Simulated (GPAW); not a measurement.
# Sn chain with one Ge atom in line: current against bias, fitted and tested on a withheld row

System: Sn chain with one Ge atom in line, 10 Sn and 1 Ge in the cell. Cell as run: a = 9.000, b = 9.000, c = 29.841 Å, angles 90.0, 90.0, 90.0°, 11 atoms. From the study “Ballistic transport through a Sn chain with one Ge atom in line, cheap and dear”.

Method: GPAW LCAO, PAW setups; Landauer transmission from Green's functions with principal layers (ASE), zero bias; GPAW LCAO, PAW setups; Landauer transmission from Green's functions with principal layers (ASE), zero bias (GPAW 26.7.0). Settings shared by all rows: DZP basis, PBE, grid spacing 0.2 Å, smearing width 0.1 eV, energies (-2, 2, 0.05) eV, broadening 0.0001 eV, 1×1×3 SCF mesh, 14 k-points along the leads, period 8.25 Å, temperature 300 K. The geometry was built from estimated bond lengths and not relaxed, so the numbers describe this model structure. Spin-orbit coupling is left out, which matters for the heavy atoms here. The currents use the zero-bias T(E) throughout, which holds only while the bias is small against the distance to the nearest feature.

Current through one cell, from the zero-bias transmission. not self-consistent under bias; the bias window is split evenly.

The table, with one value held back:

| bias (V) | current (μA) |
| --- | --- |
| 0.1 | 22.9 |
| 0.2 | 45.8 |
| 0.5 | 114.4 |
| 1 | ? |
| 1.5 | 335.5 |
| 2 | 415.5 |

What current should the row at bias = 1 V hold? Fit a suitable law to the other rows.

**Law.** With a transmission fixed at zero bias and a window split evenly, the current is odd in the bias: the first term is the conductance and the next ones follow the change of the transmission across the window. In symbols, I = c1 V + c3 V³ + c5 V⁵, with current in μA.

**Fit.** Least squares on 5 rows gives c1 = 228.569, c3 = 1.7097 and c5 = -1.7286.

| bias (V) | computed | fit | computed − fit |
| --- | --- | --- | --- |
| 0.1 | 22.9 | 22.86 | 0.04 |
| 0.2 | 45.8 | 45.73 | 0.07 |
| 0.5 | 114.4 | 114.44 | -0.04 |
| 1.5 | 335.5 | 335.50 | 0.00 |
| 2 | 415.5 | 415.50 | 0.00 |

In this fit the linear term is a conductance of 2.95 G₀ (G₀ = 77.48 μS).

**Prediction.** At bias = 1 V the law predicts 228.55 μA. The computed value is 227.6 μA, 0.95 below the prediction (0.4 % of it). The row lies between fitted rows, so this is an interpolation. The miss is 22 times the rms residual of the fit, 0.04.

The run (GPAW, transmission, PBE, LCAO, Sn10Ge, 11 atoms, k-mesh 1×1×3, basis dzp, transverse mesh 1×1) took 84 s on 1 thread of AMD EPYC 7R43 (Zen 3), shared host.

[Hosts, paths, dates, database ids (printed as entryN), source tags and the programs' standing remarks are cut or masked in the printed files.]
